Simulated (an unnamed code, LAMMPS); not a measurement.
# Amorphous 75TiO2-25Al2O3 (mol %) (84 atoms): geometry optimisation, part 3 of 3

Aim: bring amorphous 75TiO2-25Al2O3 (mol %) (84 atoms) to a nearby minimum of the energy and see what moves.

unnamed code; Kohn-Sham DFT, PBE, PAW (set soft_2), plane waves.

The cell: 18 Ti, 12 Al and 54 O. The quench rate of 50 K/ps is many orders above laboratory rates. The network of bonds at the start is that of the classical potential that made the cell. Only the Γ point is sampled, in a cell whose shortest periodic width is 10 Å.

So far. Step 4 (Relaxation): The relaxation changed the energy by -32.6 meV/atom, and atoms moved by 0.16 Å r.m.s., 0.44 Å at most.

## Step 6: Single point at the relaxed geometry

The electronic structure is read at the final geometry, in a run of its own.

input.yaml reads:

```yaml
crystal:
  lattice:
    - [10.0183, 0.0, 0.0]
    - [0.0, 10.0183, 0.0]
    - [0.0, 0.0, 10.0183]
  atoms:
    - { symbol: Ti, position: [0.8811, 0.84445, 0.44778] }
    - { symbol: Ti, position: [0.22004, 0.56909, 0.25581] }
    - { symbol: Ti, position: [0.1218, 0.3132, 0.97753] }
    - { symbol: Ti, position: [0.42451, 0.29403, 0.40921] }
    - { symbol: Ti, position: [0.41492, 0.61453, 0.51056] }
    - { symbol: Ti, position: [0.84849, 0.07343, 0.69442] }
    - { symbol: Ti, position: [0.25454, 0.62022, 0.90862] }
    - { symbol: Ti, position: [0.17534, 0.91153, 0.16956] }
    - { symbol: Ti, position: [0.34673, 0.9309, 0.60496] }
    - { symbol: Ti, position: [0.47531, 0.00086, 0.26351] }
    - { symbol: Ti, position: [0.6265, 0.16532, 0.92149] }
    - { symbol: Ti, position: [0.38614, 0.34378, 0.72805] }
    - { symbol: Ti, position: [0.66303, 0.77608, 0.70447] }
    - { symbol: Ti, position: [0.96918, 0.78875, 0.87354] }
    - { symbol: Ti, position: [0.42688, 0.34259, 0.11006] }
    - { symbol: Ti, position: [0.90504, 0.63998, 0.18476] }
    - { symbol: Ti, position: [0.87324, 0.49633, 0.76907] }
    - { symbol: Ti, position: [0.75378, 0.41835, 0.43287] }
    - { symbol: Al, position: [0.92909, 0.04125, 0.99387] }
    - { symbol: Al, position: [0.08595, 0.08918, 0.44904] }
    - { symbol: Al, position: [0.09049, 0.32683, 0.61259] }
    - { symbol: Al, position: [0.63418, 0.5751, 0.97509] }
    - { symbol: Al, position: [0.63773, 0.70702, 0.28238] }
    - { symbol: Al, position: [0.38308, 0.93636, 0.94008] }
    - { symbol: Al, position: [0.80432, 0.116, 0.30292] }
    - { symbol: Al, position: [0.59026, 0.0684, 0.5368] }
    - { symbol: Al, position: [0.13158, 0.65314, 0.59926] }
    - { symbol: Al, position: [0.66317, 0.84763, 0.0204] }
    - { symbol: Al, position: [0.13938, 0.07795, 0.75648] }
    - { symbol: Al, position: [0.02592, 0.3403, 0.29893] }
    - { symbol: O, position: [0.30667, 0.75465, 0.61253] }
    - { symbol: O, position: [0.33626, 0.41491, 0.27219] }
    - { symbol: O, position: [0.40316, 0.42786, 0.55774] }
    - { symbol: O, position: [0.2328, 0.59414, 0.44957] }
    - { symbol: O, position: [0.05334, 0.49365, 0.61968] }
    - { symbol: O, position: [0.06344, 0.91243, 0.02801] }
    - { symbol: O, position: [0.4203, 0.18423, 0.25843] }
    - { symbol: O, position: [0.76747, 0.55952, 0.32104] }
    - { symbol: O, position: [0.34124, 0.98003, 0.10909] }
    - { symbol: O, position: [0.79526, 0.43982, 0.60707] }
    - { symbol: O, position: [0.43694, 0.16515, 0.54199] }
    - { symbol: O, position: [0.31306, 0.28578, 0.98361] }
    - { symbol: O, position: [0.48784, 0.63953, 0.35279] }
    - { symbol: O, position: [0.20913, 0.52502, 0.05823] }
    - { symbol: O, position: [0.58187, 0.86194, 0.18355] }
    - { symbol: O, position: [0.57058, 0.65369, 0.62006] }
    - { symbol: O, position: [0.30229, 0.9958, 0.79372] }
    - { symbol: O, position: [0.71383, 0.79082, 0.41814] }
    - { symbol: O, position: [0.64151, 0.06627, 0.36259] }
    - { symbol: O, position: [0.52759, 0.25383, 0.79972] }
    - { symbol: O, position: [0.34765, 0.76416, 0.94745] }
    - { symbol: O, position: [0.18415, 0.01948, 0.57712] }
    - { symbol: O, position: [0.99803, 0.17704, 0.64827] }
    - { symbol: O, position: [0.40406, 0.93549, 0.40943] }
    - { symbol: O, position: [0.03658, 0.51732, 0.27593] }
    - { symbol: O, position: [0.7384, 0.46884, 0.88498] }
    - { symbol: O, position: [0.85997, 0.2882, 0.34423] }
    - { symbol: O, position: [0.93504, 0.79226, 0.26485] }
    - { symbol: O, position: [0.84334, 0.08393, 0.14049] }
    - { symbol: O, position: [0.00502, 0.95007, 0.77808] }
    - { symbol: O, position: [0.84544, 0.68547, 0.76181] }
    - { symbol: O, position: [0.35124, 0.50489, 0.801] }
    - { symbol: O, position: [0.58975, 0.24455, 0.07325] }
    - { symbol: O, position: [0.07403, 0.14481, 0.91906] }
    - { symbol: O, position: [0.9667, 0.65986, 0.01881] }
    - { symbol: O, position: [0.00982, 0.40832, 0.86319] }
    - { symbol: O, position: [0.71825, 0.16051, 0.61191] }
    - { symbol: O, position: [0.4993, 0.49702, 0.05218] }
    - { symbol: O, position: [0.9142, 0.03396, 0.42639] }
    - { symbol: O, position: [0.53573, 0.93014, 0.64423] }
    - { symbol: O, position: [0.11695, 0.27102, 0.43797] }
    - { symbol: O, position: [0.01248, 0.76058, 0.52907] }
    - { symbol: O, position: [0.22235, 0.26019, 0.71641] }
    - { symbol: O, position: [0.22509, 0.74309, 0.22229] }
    - { symbol: O, position: [0.55794, 0.98772, 0.94393] }
    - { symbol: O, position: [0.11951, 0.68731, 0.79156] }
    - { symbol: O, position: [0.1417, 0.02823, 0.29593] }
    - { symbol: O, position: [0.80575, 0.13128, 0.87042] }
    - { symbol: O, position: [0.78939, 0.90467, 0.63375] }
    - { symbol: O, position: [0.82209, 0.88708, 0.95455] }
    - { symbol: O, position: [0.06226, 0.28754, 0.1404] }
    - { symbol: O, position: [0.60983, 0.73241, 0.88386] }
    - { symbol: O, position: [0.71297, 0.67213, 0.11078] }
    - { symbol: O, position: [0.59312, 0.35048, 0.39222] }
kpoints:
  mp_grid: { grid: [1, 1, 1] }
hamiltonian:
  xc: pbe
scf:
  occupations: { method: fermi_dirac, width: 0.025 }
output:
  forces: true
  stress: true
  populations: true
  dos:
    method: { smearing: { sigma: 0.08 } }
    de: 0.1
    projected: { site_lists: { Al: [Al], O: [O], Ti: [Ti] } }
  eigenvalues: true
  write_density: true
  write_potential: true
  volumetric_format: npy
```

The run is started by

```bash
$ dft run input.yaml --threads 4 --pin off --max-ram 8192MiB --backend cpu --events-out ev --progress --plain --runs-dir out
```

Numbers of over 12 decimals in the logs are rounded to 6 here.

Output:

```text
[...]
Crystal: 84 atoms, lattice volume = 1005.500 Å³
Basis set: ecut = 420 eV, 19597 PW (Γ), exchange–correlation on 144×144×144 points (8 copies of the dense FFT grid, shifted against one another)
Bands: 372, of which v1, the nominal top of the filled ones, is band 288 counted from 1 (287 counted from 0)
Symmetry: 1 space group operations
[...]
k-points: 1
[...]
SCF iter   1: F=—  HF=-82193.742315 eV  |F-HF|=—  |Δ(HF+E_count)|=         —  Δρ=4.29e-3  dr2=1.90e-1  ethr=1.77e-3  ⟨swp⟩=5.0  Hψ=1408  notcnv=0  defer=49
[...]
SCF iter  12: F=-82193.726918 eV  HF=-82193.726918 eV  |F-HF|=1.05e-8  |Δ(HF+E_count)|=   2.95e-8  Δρ=1.56e-6  dr2=2.85e-8  ethr=1.74e-11  ⟨swp⟩=14.0  Hψ=2454  notcnv=0
SCF 1 converged in 12 iterations: F = -82193.726918 eV  dr2 = 2.85e-8
[...]
SCF converged after 12 iterations
Free energy (F): -82193.726918 eV
[...]
Internal energy: -82193.726918 eV  (E = F + TS)
E sigma→0 (E₀):  -82193.726918 eV
Fermi energy:    7.145437 eV
[...]
--- Forces (eV/Å), atoms counted from 1 ---
  atom   1  Ti    -0.00739392    -0.00033124     0.00704579
  atom   2  Ti     0.01213371     0.01414691    -0.00031660
  atom   3  Ti     0.00224181     0.00569763     0.00438764
  atom   4  Ti    -0.00645166     0.02048245    -0.01095082
  atom   5  Ti     0.01726608     0.00788235    -0.02532994
  atom   6  Ti    -0.00087883    -0.01130153    -0.01033871
  atom   7  Ti    -0.00888521     0.00474838     0.00181385
  atom   8  Ti    -0.00471695     0.01553588    -0.00075292
  atom   9  Ti    -0.00144923    -0.02021392    -0.00482385
  atom  10  Ti     0.00555664     0.00083839     0.00487271
  atom  11  Ti    -0.00160821    -0.00314903     0.00035525
  atom  12  Ti    -0.00514831    -0.00434704    -0.00502448
  atom  13  Ti    -0.00144815    -0.00360489    -0.00223513
  atom  14  Ti    -0.01568801    -0.00181022     0.00770427
[...]
atom  83  O     -0.00164253     0.00868163     0.00262728
  atom  84  O     -0.00247379    -0.00354450     0.00334359
  max |Σ_I F_I| component: 3.86e-5 eV/Å
--- Stress (GPa, compression-positive) ---
        1.569145      -0.091813      -0.461992
       -0.091801       1.707871       1.464347
       -0.461984       1.464342      -1.954358
  P = ⅓ Tr σ = 0.4409 GPa (4.409 kbar)
--- Band table (eV) ---
[...]
--- Löwdin populations: 84 sites ---
  site symbol       q [e]
     0     Ti     10.6244
     1     Ti     10.6148
     2     Ti     10.6351
[...]
83      O      6.5336
  spilling = 0.004717 (of n_electrons = 576.000000)
```

Elapsed: 52 s, on 4 threads of Intel Xeon at 2.50GHz (Skylake/Cascade Lake), shared host; peak memory 1.4 GiB.

Read from the output:

* free energy: -82193.7269 eV
* free energy per atom: -978.4967 eV/atom
* SCF cycles: 12
* pressure: 0.4409 GPa
* r.m.s. force component: 0.00669 eV/Å
* longest force: 0.03165 eV/Å
* Fermi energy: 7.145 eV
* gap (highest filled to lowest empty level): 2.535 eV
* spilling of the projection: 0.004717

Löwdin charges by element and coordination (they lack the spilled electrons, 0.032 e an atom on average):

```csv
element,coordination,atoms,mean charge (e),spread,least,most
Al,all,12,1.24,0.0337,1.19,1.30
Al,4,7,1.26,0.0323,1.19,1.30
Al,5,4,1.22,0.0178,1.20,1.25
Al,6,1,1.21,0,1.21,1.21
O,all,54,-0.687,0.0794,-0.880,-0.534
O,2,22,-0.633,0.0739,-0.880,-0.534
O,3,30,-0.722,0.0593,-0.864,-0.622
O,4,2,-0.765,0.0304,-0.795,-0.735
Ti,all,18,1.38,0.0267,1.34,1.45
Ti,4,4,1.37,0.014,1.36,1.39
Ti,5,12,1.38,0.0226,1.34,1.42
Ti,6,2,1.43,0.0194,1.41,1.45
```

States in the cell by windows of 1 eV, zero at the Fermi level; the larger projections on atomic orbitals stand beside the total:

```csv
from (eV),to (eV),total,O p,Ti d
-14,-8,0.0,0.0,0.0
-8,-7,5.0,3.6,0.3
-7,-6,19.8,14.4,1.7
-6,-5,51.0,37.5,8.1
-5,-4,76.6,58.7,12.6
-4,-3,65.0,54.4,7.6
-3,-2,68.8,61.4,5.1
-2,-1,37.9,35.1,1.8
-1,1,0.0,0.0,0.0
1,2,25.9,2.7,22.3
2,3,56.4,8.5,44.3
3,4,46.0,9.0,32.0
```

The curve was stored every 0.10 eV, coarse against its broadening of 0.08 eV, so these counts are rough.

Between -26 and -14 eV lie 108 more states.

The stored curve holds about 432 of the 576 electrons; the rest, give or take the few that broadening carries across the Fermi level, lie in deeper levels below its range.

The levels nearest the highest filled one (over half full), pooled over k-points and spins:

```csv
level less the highest filled one (eV),occupation
-0.223,2
-0.177,2
-0.100,2
-0.0596,2
-0.0374,2
0,2
2.54,0
2.72,0
2.77,0
2.86,0
2.90,0
2.93,0
```

Mean Löwdin charges: Al +1.24, O -0.69, Ti +1.38 e (they miss 0.47 % of the electrons, so they add up to more than the cell's charge). The largest share in the top eV of filled states is O p (93 % of the projected weight), and in the lowest eV of empty states Ti d (86 % of the projected weight).

The surroundings of Ti14, which has 6 bonded neighbours where the commonest count for Ti is 5, nearest first, numbered as they follow in the input and with coordinates relative to it.

```csv
atom,x,y,z,distance (Å),bonds,Löwdin charge (e)
Ti14,0.00,0.00,0.00,0.00,6,1.41
O60,0.36,1.62,-0.96,1.91,3,-0.72
O65,-0.02,-1.29,1.46,1.95,2,-0.59
O80,-1.47,0.99,0.81,1.95,3,-0.77
O61,-1.24,-1.03,-1.12,1.96,3,-0.65
O76,1.51,-1.02,-0.82,1.99,3,-0.70
O36,0.94,1.24,1.55,2.20,3,-0.68
Al19,-0.40,2.53,1.21,2.83,5,1.21
```

The column of bonds counts only the pairs O-Ti within 2.64 Å, O-Al within 2.23 Å; other neighbours, such as metal atoms beside each other in a compound, aren't counted, and periodic images can show an atom twice.

## Step 7: What came out

| Quantity | Value |
| --- | --- |
| energy change in the relaxation | -32.61 meV/atom |
| r.m.s. displacement | 0.1557 Å |
| largest displacement | 0.4401 Å |
| free energy per atom | -978.4967 eV/atom |
| pressure | 0.4409 GPa |
| r.m.s. force component | 0.00669 eV/Å |
| gap (highest filled to lowest empty level) | 2.535 eV |
| wall time of the 3 DFT runs | 6.8 min |

**Reading.** Relaxation lowers the energy by 32.6 meV/atom and moves atoms by 0.16 Å r.m.s.; the r.m.s. force component goes from 0.62 to 0.0067 eV/Å. By the final cutoffs 0 of 137 bonded pairs parted and 5 joined. First to last step the energy falls by 2.739 eV; the largest move, 0.44 Å, is that of O38. The O-Ti bonds change most in mean length: from 1.906 Å (spread 0.179) to 1.936 Å (spread 0.167), and their number from 86 to 88. Counting bonds as in the table, 58 % of Al atoms have 4, 56 % of O atoms have 3 and 67 % of Ti atoms have 5 bonded neighbours. Counting bonds to Al alone, not to Ti, 26 % of the oxygens join two of these atoms and 37 % one; 4 % join three; 33 % join none. Between filled and empty levels lie 2.54 eV (at Γ alone); a semilocal functional tends to put such gaps too low. In a disordered cell it changes from sample to sample, and tail or defect levels can set it.

Caveats: The starting topology of bonds comes from the classical model; in DFT 0 of its 137 bonded pairs passed out of the cutoffs and 5 came within them. The stress is far from hydrostatic: its diagonal is 1.6, 1.7, -2.0 GPa, compression counted positive.

[Logs are printed without paths, hosts, clocks, repeated set-up lines and the standing remarks that a program may print on its own settings, such as how far it seeks lower states.]

[Hosts, paths, dates, database ids (printed as entryN), source tags and the programs' standing remarks are cut or masked in the printed files.]
